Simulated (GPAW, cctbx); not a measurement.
# What do these deviations say about the bonding?

SrHf3, Pm-3m (no. 221), a = 4.6960 Å, b = 4.6960 Å, c = 4.6960 Å, α = 90.00°, β = 90.00°, γ = 90.00°.

```
atom  mult.    x    y  z
 Hf1      3  1/2  1/2  0
 Sr1      1    0    0  0
```

The start was made by putting kin elements into a known structure type; the compound need not exist, or be stable, in this form.

Absolute values of the static structure factors of the conventional cell from DFT (PBE, GPAW) against free spherical atoms, in electrons:

```
hkl  d (Å)  free atoms  crystal
010  4.696       33.12    33.05
011  3.321       32.08    31.94
111  2.711      216.27   215.85
020  2.348      209.08   208.82
021  2.100       29.79    29.63
121  1.917       29.18    29.20
022  1.660      187.48   187.68
122  1.565       27.52    27.68
030  1.565       27.52    27.67
031  1.485       27.01    27.06
```

**Question.** Which way does charge move, and which reflections show it best?

Project each element's phase sum on the total phase. |F| rises if density moves to atoms that scatter in phase and falls if it moves to atoms that scatter against it; the rule is for low angles, since changes of shape take over beyond. Where all elements are in phase the terms compete, and the compactness of the donor's and the acceptor's density matters too.

| hkl | Hf in phase | Sr in phase | change (e) | (%) |
| --- | --- | --- | --- | --- |
| 010 | +1.0 | -1.0 | -0.07 | -0.2 |
| 011 | +1.0 | -1.0 | -0.14 | -0.4 |
| 111 | +3.0 | +1.0 | -0.42 | -0.2 |
| 020 | +3.0 | +1.0 | -0.26 | -0.1 |
| 021 | +1.0 | -1.0 | -0.16 | -0.5 |
| 121 | +1.0 | -1.0 | +0.02 | +0.1 |
| 022 | +3.0 | +1.0 | +0.20 | +0.1 |
| 122 | +1.0 | -1.0 | +0.16 | +0.6 |

Low-angle reflections that set elements apart and change by more than 0.05 e: 010, 011 and 021 (121 hardly moves and tells little). The signs fit a gain of density on Sr and a loss on Hf. The best witness is 021, -0.5 %, where Sr enters with -1.0. The real-space density agrees: Voronoi charges Hf +0.04, Sr -0.12 e. The shortest bond, Hf–Hf, has Δρ = +0.02 e/Å³ at its midpoint, with no localised bond charge.

Wall times of the underlying runs (SrHf3), on shared hosts:

| program | run | level | atoms | k-mesh | cutoff | hardware | wall time |
| --- | --- | --- | --- | --- | --- | --- | --- |
| GPAW | relaxation | PBE | 4 | 4×4×4 | 570 eV | 4 MPI ranks of AMD EPYC 9R14 (Zen 4) | 17 s |
| GPAW | SCF and density | PBE | 4 | 5×5×5 | 450 eV | 4 MPI ranks of AMD EPYC 9R14 (Zen 4) | 7.4 s |
| cctbx | structure factors | – | – | – | – | 1 thread of AMD EPYC 9R14 (Zen 4) | 0.22 s |

Each time is that of one step. Some steps read the files of earlier runs, which need not all be listed here.

[Outputs are excerpts: Python notices, other lines and further rows are left out; steps that failed or that the build refused (PBEsol, TPSS) are not shown.]

[Logs are printed without paths, hosts, clocks, repeated set-up lines and the standing remarks that a program may print on its own settings, such as how far it seeks lower states.]
